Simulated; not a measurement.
# 1T-TiSe2 bilayer (AA) in a perpendicular field, part 3 of 4

Wanted: the out-of-plane response of the 1T-TiSe2 bilayer (AA). A positive field points along +c.

Plane-wave DFT, LDA, built-in PAW (the session's first sound run).

So far. Step 7 (Atoms held, field -0.3 V/Å): The dipole is -0.188 e·Å. Step 8 (Response, atoms held): The induced dipole is that of a conductor 11.13 Å thick.

## 9. Relaxing in the field, field 0.1 V/Å

This step: plane-wave DFT, LDA, built-in PAW.

Now the atoms may follow the field. A weak field makes forces of meV/Å to tens of meV/Å, so the force tolerance is set well below the usual one.

Input file input.yaml:

```yaml
crystal:
  lattice:
    - [3.4283135551, 0.0, 0.0]
    - [-1.7141567775, 2.9690066308, 0.0]
    - [0.0, 0.0, 26.9487737475]
  atoms:
    - { symbol: Se, position: [0.6666666667, 0.3333333333, 0.3339669584] }
    - { symbol: Ti, position: [0.0, 0.0, 0.3915085605] }
    - { symbol: Se, position: [0.3333333333, 0.6666666667, 0.448621101] }
    - { symbol: Se, position: [0.6666666667, 0.3333333333, 0.551378899] }
    - { symbol: Ti, position: [0.0, 0.0, 0.6084914395] }
    - { symbol: Se, position: [0.3333333333, 0.6666666667, 0.6660330416] }
kpoints:
  mp_grid: { grid: [12, 12, 1] }
hamiltonian:
  xc: lda
scf:
  occupations: { method: fermi_dirac, width: 0.02585 }
  convergence: { dr2_threshold: 1.0e-10 }
efield:
  axis: 3
  dipole_correction: true
  ramp_position: 0.9592
  ramp_width: 0.0816
  amplitude: 0.1
relax:
  f_tol: 0.001
  max_steps: 60
output:
  write_potential: true
  write_density: true
  volumetric_format: npy
```

Run with:

```console
dft run input.yaml --threads 4 --pin off --max-ram 12288MiB --backend cpu --events-out ev --progress --plain --runs-dir out
```

Numbers of over 12 decimals in the logs are rounded to 6 here.

Output:

```text
[...]
Crystal: 6 atoms, lattice volume = 274.303 Å³
Basis set: ecut = 420 eV, 5359 PW (Γ)
Bands: 53, of which v1, the nominal top of the filled ones, is band 44 counted from 1 (43 counted from 0)
Symmetry: 6 space group operations
k-points: 19 of 144 (time reversal used)
[...]
SCF iter   1: F=—  HF=-26441.494952 eV  |F-HF|=—  |Δ(HF+E_count)|=         —  Δρ=3.05e-2  dr2=3.41e0  ethr=3.10e-3  p=0.064 e·Å  D=4.21e-2 V/Å  ΔV_dip=-1.13 eV  dr2_dipole=2.71e-4  V_vac-E_F(+/−)=7.70/6.42 eV  ⟨swp⟩=9.3  Hψ=3971  notcnv=0
[...]
SCF iter  11: F=-26440.400398 eV  HF=-26440.400398 eV  |F-HF|=7.28e-11  |Δ(HF+E_count)|=  3.97e-10  Δρ=6.52e-8  dr2=2.77e-11  ethr=1.00e-12  p=0.063 e·Å  D=4.14e-2 V/Å  ΔV_dip=-1.11 eV  dr2_dipole=4.92e-12  V_vac-E_F(+/−)=6.17/4.88 eV  ⟨swp⟩=7.2  Hψ=4765  notcnv=0
SCF 1 converged in 11 iterations: F = -26440.400398 eV  dr2 = 2.77e-11
[...]
relax step   1: F+E_penalty+E_count = -26440.40039833 eV  Δ(F+E_penalty+E_count) = +0.000e0 eV  max|allowed force component| = 1.548e-2 eV/Å  Δτ_max = 0.0000 Å  (11 SCF iters, accepted)
[...]
SCF iter   8: F=-26440.400376 eV  HF=-26440.400376 eV  |F-HF|=5.09e-11  |Δ(HF+E_count)|=  1.16e-10  Δρ=5.10e-8  dr2=1.02e-11  ethr=1.00e-12  p=0.063 e·Å  D=4.14e-2 V/Å  ΔV_dip=-1.12 eV  dr2_dipole=4.96e-15  V_vac-E_F(+/−)=6.18/4.88 eV  ⟨swp⟩=7.4  Hψ=4671  notcnv=0
SCF 2 converged in 8 iterations: F = -26440.400376 eV  dr2 = 1.02e-11
relax step   2: F+E_penalty+E_count = -26440.40037552 eV  Δ(F+E_penalty+E_count) = +2.280e-5 eV  max|allowed force component| = 8.150e-3 eV/Å  Δτ_max = 0.0078 Å  (8 SCF iters, rejected (line search))
SCF iter   1: F=—  HF=-26440.400467 eV  |F-HF|=—  |Δ(HF+E_count)|=         —  Δρ=3.61e-4  dr2=3.73e-4  ethr=4.46e-6  p=0.063 e·Å  D=4.14e-2 V/Å  ΔV_dip=-1.12 eV  dr2_dipole=6.76e-7  V_vac-E_F(+/−)=6.17/4.88 eV  ⟨swp⟩=2.1  Hψ=1736  notcnv=0  defer=51
[...]
SCF iter   8: F=-26440.400410 eV  HF=-26440.400410 eV  |F-HF|=5.09e-11  |Δ(HF+E_count)|=  3.64e-12  Δρ=4.18e-8  dr2=7.71e-12  ethr=1.00e-12  p=0.063 e·Å  D=4.15e-2 V/Å  ΔV_dip=-1.12 eV  dr2_dipole=2.38e-14  V_vac-E_F(+/−)=6.17/4.88 eV  ⟨swp⟩=7.0  Hψ=4602  notcnv=0
SCF 3 converged in 8 iterations: F = -26440.400410 eV  dr2 = 7.71e-12
relax step   3: F+E_penalty+E_count = -26440.40041012 eV  Δ(F+E_penalty+E_count) = -1.179e-5 eV  max|allowed force component| = 6.897e-3 eV/Å  Δτ_max = 0.0027 Å  (8 SCF iters, accepted)
[...]
relax step   4: F+E_penalty+E_count = -26440.40040785 eV  Δ(F+E_penalty+E_count) = +2.263e-6 eV  max|allowed force component| = 1.208e-2 eV/Å  Δτ_max = 0.0008 Å  (6 SCF iters, rejected (line search))
[...]
relax step   5: F+E_penalty+E_count = -26440.40041441 eV  Δ(F+E_penalty+E_count) = -4.296e-6 eV  max|allowed force component| = 1.550e-3 eV/Å  Δτ_max = 0.0004 Å  (6 SCF iters, accepted)
SCF iter   1: F=—  HF=-26440.400407 eV  |F-HF|=—  |Δ(HF+E_count)|=         —  Δρ=1.46e-5  dr2=6.56e-7  ethr=1.51e-8  p=0.063 e·Å  D=4.15e-2 V/Å  ΔV_dip=-1.12 eV  dr2_dipole=5.15e-9  V_vac-E_F(+/−)=6.17/4.88 eV  ⟨swp⟩=2.0  Hψ=1576  notcnv=0  defer=51
[...]
SCF iter   5: F=-26440.400415 eV  HF=-26440.400415 eV  |F-HF|=7.28e-12  |Δ(HF+E_count)|=  1.42e-10  Δρ=8.90e-8  dr2=7.66e-11  ethr=1.00e-12  p=0.063 e·Å  D=4.15e-2 V/Å  ΔV_dip=-1.12 eV  dr2_dipole=8.77e-12  V_vac-E_F(+/−)=6.17/4.88 eV  ⟨swp⟩=8.1  Hψ=5152  notcnv=0
SCF 6 converged in 5 iterations: F = -26440.400415 eV  dr2 = 7.66e-11
relax step   6: F+E_penalty+E_count = -26440.40041469 eV  Δ(F+E_penalty+E_count) = -2.738e-7 eV  max|allowed force component| = 8.188e-5 eV/Å  Δτ_max = 0.0003 Å  (5 SCF iters, accepted)
[...]
the band table was solved once a step of the walk had ended and its energy, with any forces and stress, was formed, with the checks that follow a solve (4881 applications of the Hamiltonian). They found nothing against the state; the energy, forces and stress were not computed again (output.eigenvalues in the input reference)
[...]
SCF converged after 5 iterations
Free energy (F): -26440.400415 eV
[...]
Internal energy: -26440.395797 eV  (E = F + TS)
E sigma→0 (E₀):  -26440.398106 eV
Entropy (-TS):   -0.004618 eV (-0.770 meV/atom)
Fermi energy:    1.474094 eV
Dipole field:    D = 0.041487 V/Å  (p = 0.062890 e·Å, saw-weighted, corrected)
Work function:   not extracted (applied field tilts the vacuum); planar V_es + V_field profile in the machine report
[...]
--- Forces (eV/Å), atoms counted from 1 ---
  atom   1  Se    -0.00000000     0.00000000     0.00003900
  atom   2  Ti     0.00000000    -0.00000000    -0.00008573
  atom   3  Se     0.00000000    -0.00000000     0.00003070
  atom   4  Se    -0.00000000     0.00000000     0.00006133
  atom   5  Ti    -0.00000000     0.00000000    -0.00003152
  atom   6  Se     0.00000000    -0.00000000    -0.00003691
  max |Σ_I F_I| component: 2.31e-5 eV/Å
--- Band table (eV; the first three rows and the last of 19) ---
  k-point 0: bands = [... 40 lower, 2.0288, 2.0288, 2.0411, 2.0411, 2.1075, 2.1075, 2.1702, 2.2671, ... 5 higher]
  k-point 1: bands = [... 40 lower, 1.1327, 1.2551, 1.4783, 1.5839, 2.0912, 2.2148, 2.6041, 2.6198, ... 5 higher]
  k-point 2: bands = [... 40 lower, 0.1579, 0.9586, 0.9832, 1.0955, 1.9537, 2.0838, 2.8395, 2.9538, ... 5 higher]
  k-point 18: bands = [... 40 lower, -1.0207, -1.0150, -0.7291, -0.7154, 2.8262, 2.8322, 2.9330, 2.9348, ... 5 higher]
--- Relaxed structure (6 steps of the walk, 4 accepted, 0 SCFs on fresh bases) ---
  F+E_penalty+E_count = -26440.40041469 eV   max|allowed force component| = 8.188e-5 eV/Å
  atoms:
    - { symbol: Se, position: [0.666667, 0.333333, 0.334032] }
    - { symbol: Ti, position: [0, 0, 0.391609] }
    - { symbol: Se, position: [0.333333, 0.666667, 0.448670] }
    - { symbol: Se, position: [0.666667, 0.333333, 0.551313] }
    - { symbol: Ti, position: [0, 0, 0.608435] }
    - { symbol: Se, position: [0.333333, 0.666667, 0.665942] }
```

The job ended after 32 s (4 threads of Arm Neoverse V1, shared host; peak memory 0.67 GiB; 2.1 min of CPU time).

Hardly anything moved in the relaxation; the energy changed by under 0.2 meV an atom.

Numbers from this step:

```
energy at zero smearing : -26440.3981 eV
dipole along the normal : 0.06289 e·Å
```

The relaxation took 6 steps and lowered the energy by 1.6e-5 eV; the largest force on the free atoms ends at 8.2e-5 eV/Å.

The dipole is 0.0629 e·Å.

## 10. Relaxing in the field, field -0.1 V/Å

The opposite sign, again from the field-free geometry; the difference of the two cancels what relaxes without a field.

Changes to input.yaml since step 9:

```diff
@@ -24,3 +24,3 @@
   ramp_width: 0.0816
-  amplitude: 0.1
+  amplitude: -0.1
 relax:
```

Output:

```text
[...]
Crystal: 6 atoms, lattice volume = 274.303 Å³
Basis set: ecut = 420 eV, 5359 PW (Γ)
Bands: 53, of which v1, the nominal top of the filled ones, is band 44 counted from 1 (43 counted from 0)
Symmetry: 6 space group operations
k-points: 19 of 144 (time reversal used)
[...]
F+E_penalty+E_count = -26440.40041469 eV   max|allowed force component| = 8.160e-5 eV/Å
  atoms:
    - { symbol: Se, position: [0.666667, 0.333333, 0.334058] }
    - { symbol: Ti, position: [0, 0, 0.391565] }
    - { symbol: Se, position: [0.333333, 0.666667, 0.448687] }
    - { symbol: Se, position: [0.666667, 0.333333, 0.551330] }
    - { symbol: Ti, position: [0, 0, 0.608391] }
    - { symbol: Se, position: [0.333333, 0.666667, 0.665968] }
[key lines of the parts left out:]
SCF converged after 5 iterations
Free energy (F): -26440.400415 eV
Fermi energy:    1.474094 eV
Dipole field:    D = -0.041487 V/Å  (p = -0.062890 e·Å, saw-weighted, corrected)
```

Wall time 33 s (4 threads); peak memory 0.67 GiB.

Hardly anything moved in the relaxation; the energy changed by under 0.2 meV an atom.

This step gave:

```yaml
dipole_along_the_normal: -0.06289 e·Å
```

The relaxation took 6 steps and lowered the energy by 1.6e-5 eV; the largest force on the free atoms ends at 8.2e-5 eV/Å.

The dipole is -0.0629 e·Å.

## 11. Response, atoms relaxed

This step: plane-wave DFT, LDA, built-in PAW; response to a field along the normal, atoms relaxed.

The same analysis on the two relaxed runs holds the ionic part too; their mesh is coarser, so small differences from the held value can come from that.

This step gave:

| Item | Value |
| --- | --- |
| equivalent conductor thickness p/(ε₀AE) | 11.18 Å |
| distance between the outer atoms | 8.945 Å |

Table of dipole of the cell by applied field:

```tsv
applied field (V/Å)	dipole of the cell (e·Å)
-0.1000	-0.0629
0.1000	0.0629
```

Local field over the applied field, running mean. From the potentials at -0.1 and 0.1 V/Å; running mean over 2.5 Å. Local field over applied field against z:

```tsv
z (Å)	local field over applied field
4.5	0.999
5.0	0.996
5.5	0.987
6.0	0.963
6.5	0.901
7.0	0.777
7.5	0.629
8.0	0.463
8.5	0.322
9.0	0.158
9.5	0.0490
10.0	-0.0229
10.5	-0.0196
11.0	-0.0420
11.5	-0.00576
12.0	0.0287
12.5	0.0526
13.0	0.0247
13.5	0.0224
14.0	0.0256
14.5	0.0518
15.0	0.0257
15.5	-0.0111
16.0	-0.0413
16.5	-0.0197
17.0	-0.0196
17.5	0.0585
18.0	0.174
18.5	0.337
19.0	0.480
19.5	0.645
20.0	0.791
20.5	0.911
21.0	0.967
21.5	0.989
22.0	0.996
22.5	0.999
```

The induced electron density oscillates, so the rows of the table below give means over windows of 0.5 Å about each position, cut where the curve ends. Its maxima inside the range that stand out by 2 % of the span (Å: e/Å³ per V/Å): 8.70: 0.0138, 9.68: -0.00426, 10.95: 0.0110, 11.79: 0.00948, 14.60: 0.00898, 15.44: -0.00444, 16.84: 0.0119, 17.69: 0.0135. Its minima: 9.26: -0.0135, 10.11: -0.0119, 11.51: 0.00444, 12.35: -0.00898, 15.16: -0.00948, 16.00: -0.0110, 17.26: 0.00426, 18.25: -0.0138.

Electrons, planar mean, per unit field. Table of induced electron density by z; means over each step:

```tsv
z (Å)	induced electron density (e/Å³ per V/Å)
4.5	5.6e-6
5.0	1.8e-5
5.5	5.7e-5
6.0	1.8e-4
6.5	5.1e-4
7.0	0.00134
7.5	0.00291
8.0	0.00459
8.5	0.00877
9.0	4.0e-4
9.5	-0.00778
10.0	-0.00918
10.5	-0.00198
11.0	0.00907
11.5	0.00581
12.0	0.00347
12.5	-0.00586
13.0	-0.00127
13.5	5.4e-5
14.0	0.00151
14.5	0.00623
15.0	-0.00496
15.5	-0.00575
16.0	-0.00892
16.5	0.00373
17.0	0.00858
17.5	0.00847
18.0	-0.00296
18.5	-0.00794
19.0	-0.00447
19.5	-0.00271
20.0	-0.00122
20.5	-4.6e-4
21.0	-1.6e-4
21.5	-5.2e-5
22.0	-1.6e-5
22.5	-5.1e-6
```

The induced dipole is that of a conductor 11.18 Å thick.

## 12. With spin-orbit coupling, k-mesh 12×12×1

This step: plane-wave DFT, PBE, fully relativistic PAW with spin-orbit coupling.

Heavy atoms split their bands by spin-orbit coupling, so this run uses fully relativistic files and two-component states.

input.yaml, the sections that differ from step 10:

```yaml
kpoints:
  mp_grid: { grid: [12, 12, 1] }
  band_path:
    path: [[0, 0, 0], [0.5, 0, 0], [0.33333333, 0.33333333, 0], [0, 0, 0]]
    npoints: 16
hamiltonian:
  xc: pbe
  pseudopotentials: { kind: paw_fr }
magnetization:
  noncollinear: true
  spin_orbit: true
scf:
  occupations: { method: fermi_dirac, width: 0.02585 }
  convergence: { dr2_threshold: 1.0e-09 }
efield:
  axis: 3
  dipole_correction: true
  ramp_position: 0.97
  ramp_width: 0.06
  amplitude: 0
# crystal, output: as in step 10
# relax: removed
```

Output:

```text
[...]
non-collinear run that drives no moment, with spin-orbit: no starting moment large enough to seed its density (crystal.atoms[].spin), no starting occupations that ask for one, no magnetisation constraint and no magnetic field, so the semilocal B_xc is pinned to zero
Crystal: 6 atoms, lattice volume = 274.303 Å³
Basis set: ecut = 420 eV, 5359 PW (Γ)
Bands: 106, of which v1, the nominal top of the filled ones, is band 88 counted from 1 (87 counted from 0)
Symmetry: 6 space group operations + 6 with time reversal
k-points: 19 of 144 (time reversal used)
Projection manifold: j_resolved (fully-relativistic pseudo-atomic orbitals)
[...]
SCF iter   1: F=—  HF=-26883.837953 eV  |F-HF|=—  |Δ(HF+E_count)|=         —  Δρ=2.95e-2  dr2=3.18e0  dr2_m=0.00e0 (ungated)  ethr=3.10e-3  |M|=0.00e0 ∫|m|=0.00e0 μB  |m|>n=0.0e0 m-floor=0.0e0 τ_xc=0.0e0  β_m=1.00  p=0.000 e·Å  D=1.12e-13 V/Å  ΔV_dip=-0.00 eV  dr2_dipole=5.95e-9  V_vac-E_F(+/−)=6.74/6.74 eV  ⟨swp⟩=7.6  Hψ=9283  notcnv=0  defer=30
[...]
spin=Noncollinear: LDOS preconditioning applied to the charge; magnetization (m_x, m_y, m_z) channels mix plain (no charge-response kernel on spin).
SCF iter   2: F=—  HF=-26884.276692 eV  |F-HF|=—  |Δ(HF+E_count)|=   4.39e-1  Δρ=2.61e-2  dr2=3.98e0  dr2_m=0.00e0 (ungated)  ethr=3.10e-3  |M|=0.00e0 ∫|m|=0.00e0 μB  |m|>n=0.0e0 m-floor=0.0e0 τ_xc=0.0e0  β_m=0.71  p=-0.000 e·Å  D=-1.83e-4 V/Å  ΔV_dip=0.00 eV  dr2_dipole=3.71e-6  V_vac-E_F(+/−)=4.00/3.99 eV  ⟨swp⟩=3.0  Hψ=4406  notcnv=0  defer=184
[...]
SCF iter  10: F=-26882.964071 eV  HF=-26882.964071 eV  |F-HF|=8.37e-11  |Δ(HF+E_count)|=  3.27e-10  Δρ=2.67e-7  dr2=2.92e-10  dr2_m=0.00e0 (ungated)  ethr=1.14e-12  |M|=0.00e0 ∫|m|=0.00e0 μB  |m|>n=0.0e0 m-floor=0.0e0 τ_xc=0.0e0  p=-0.000 e·Å  D=-3.95e-7 V/Å  ΔV_dip=0.00 eV  dr2_dipole=9.39e-12  V_vac-E_F(+/−)=5.26/5.26 eV  ⟨swp⟩=11.0  Hψ=8426  notcnv=0
SCF 1 converged in 10 iterations: F = -26882.964071 eV  dr2 = 2.92e-10
[...]
SCF converged after 10 iterations
Magnetization: |M| = 0.0000 μB,  M = (+0.0000, +0.0000, +0.0000) μB
Absolute magnetization: 0.0000 μB (∫|m|)
  site 0: m = (+0.0000, +0.0000, +0.0000) μB, |m| = 0.0000 μB  (R = 1.04 Å)
  site 1: m = (+0.0000, +0.0000, +0.0000) μB, |m| = 0.0000 μB  (R = 1.03 Å)
  site 2: m = (+0.0000, +0.0000, +0.0000) μB, |m| = 0.0000 μB  (R = 1.03 Å)
  site 3: m = (+0.0000, +0.0000, +0.0000) μB, |m| = 0.0000 μB  (R = 1.03 Å)
  site 4: m = (+0.0000, +0.0000, +0.0000) μB, |m| = 0.0000 μB  (R = 1.03 Å)
  site 5: m = (+0.0000, +0.0000, +0.0000) μB, |m| = 0.0000 μB  (R = 1.04 Å)
Free energy (F): -26882.964071 eV
[...]
Internal energy: -26882.959441 eV  (E = F + TS)
E sigma→0 (E₀):  -26882.961756 eV
Entropy (-TS):   -0.004630 eV (-0.772 meV/atom)
Fermi energy:    1.795112 eV
Dipole field:    D = 0.000003 V/Å  (p = 0.000005 e·Å, saw-weighted, corrected)
Work function:   Φ+ = 5.2593 eV   Φ− = 5.2594 eV
[...]
--- Band table (eV; the first three rows and the last of 19) ---
  k-point 0: bands = [... 84 lower, 2.3536, 2.3536, 2.3593, 2.3593, 2.3645, 2.3645, 2.3870, 2.3870, ... 14 higher]
  k-point 1: bands = [... 84 lower, 1.7942, 1.7942, 1.8988, 1.8988, 2.4209, 2.4209, 2.5322, 2.5322, ... 14 higher]
  k-point 2: bands = [... 84 lower, 1.2777, 1.2777, 1.4299, 1.4299, 2.2831, 2.2831, 2.4062, 2.4062, ... 14 higher]
  k-point 18: bands = [... 84 lower, -0.4787, -0.4787, -0.4506, -0.4506, 3.1720, 3.1720, 3.1751, 3.1751, ... 14 higher]
```

It took 3 min on 4 threads; peak memory 2.9 GiB; 12 min of CPU time.

This step gave:

* energy at zero smearing: -26882.9618 eV
* work function, upper face: 5.259 eV
* dipole along the normal: 4.74e-6 e·Å

Electronic bands along the path, in eV, zero at the Fermi level:

```tsv
point	band 83	band 84	band 87	band 88	band 89	band 90	band 91	band 92
Γ	0.55	0.55	0.56	0.56	0.57	0.57	0.59	0.59
halfway	-0.93	-0.93	-0.68	-0.68	0.25	0.25	0.38	0.38
M	-1.60	-1.60	-0.85	-0.85	-0.17	-0.17	0.01	0.01
halfway	-2.22	-2.22	-1.81	-1.81	0.66	0.66	0.89	0.89
K	-2.51	-2.51	-2.25	-2.25	1.38	1.38	1.38	1.38
halfway	-1.87	-1.87	-0.94	-0.94	0.69	0.69	0.81	0.81
Γ	0.55	0.55	0.56	0.56	0.57	0.57	0.59	0.59
```

The work function of the upper face is 5.26 eV.

## 13. With spin-orbit coupling, k-mesh 12×12×1, field 0.1 V/Å

The same in a field along the normal.

Changes to input.yaml since step 12:

```diff
@@ -14,5 +14,3 @@
   mp_grid: { grid: [12, 12, 1] }
-  band_path:
-    path: [[0, 0, 0], [0.5, 0, 0], [0.33333333, 0.33333333, 0], [0, 0, 0]]
-    npoints: 16
+  band_path: { path: [[0, 0, 0], [0.12, 0, 0]], npoints: 24 }
 hamiltonian:
@@ -29,5 +27,5 @@
   dipole_correction: true
-  ramp_position: 0.97
-  ramp_width: 0.06
-  amplitude: 0
+  ramp_position: 0.9592
+  ramp_width: 0.0816
+  amplitude: 0.1
 output:
```

Output:

```text
[...]
Crystal: 6 atoms, lattice volume = 274.303 Å³
Basis set: ecut = 420 eV, 5359 PW (Γ)
Bands: 106, of which v1, the nominal top of the filled ones, is band 88 counted from 1 (87 counted from 0)
Symmetry: 6 space group operations + 6 with time reversal
k-points: 19 of 144 (time reversal used)
[...]
k-point 0: bands = [... 84 lower, 2.3528, 2.3528, 2.3592, 2.3592, 2.3647, 2.3647, 2.3868, 2.3868, ... 14 higher]
  k-point 1: bands = [... 84 lower, 1.7937, 1.7937, 1.8985, 1.8987, 2.4200, 2.4209, 2.5318, 2.5320, ... 14 higher]
  k-point 2: bands = [... 84 lower, 1.2769, 1.2778, 1.4294, 1.4299, 2.2822, 2.2832, 2.4059, 2.4060, ... 14 higher]
  k-point 18: bands = [... 84 lower, -0.4857, -0.4720, -0.4572, -0.4442, 3.1705, 3.1707, 3.1757, 3.1759, ... 14 higher]
[key lines of the parts left out:]
SCF converged after 10 iterations
Magnetization: |M| = 0.0000 μB,  M = (+0.0000, +0.0000, +0.0000) μB
Free energy (F): -26882.967205 eV
Fermi energy:    1.794726 eV
Dipole field:    D = 0.041354 V/Å  (p = 0.062689 e·Å, saw-weighted, corrected)
```

Run time: 2.3 min. Hardware: 4 threads; peak memory 2.9 GiB; 8.9 min of CPU time.

This step gave:

```
energy at zero smearing : -26882.9649 eV
dipole along the normal : 0.06269 e·Å
```

The dipole is 0.0627 e·Å.

[end of part 3 of 4]

[Logs are printed without paths, hosts, clocks, repeated set-up lines and the standing remarks that a program may print on its own settings, such as how far it seeks lower states.]

[Hosts, paths, dates, database ids (printed as entryN), source tags and the programs' standing remarks are cut or masked in the printed files.]

[Maps of the electrostatic potential energy from the program leave out the sawtooth potential of an applied field or a dipole correction, so their vacuum need not be flat; planar profiles and work functions include it.]
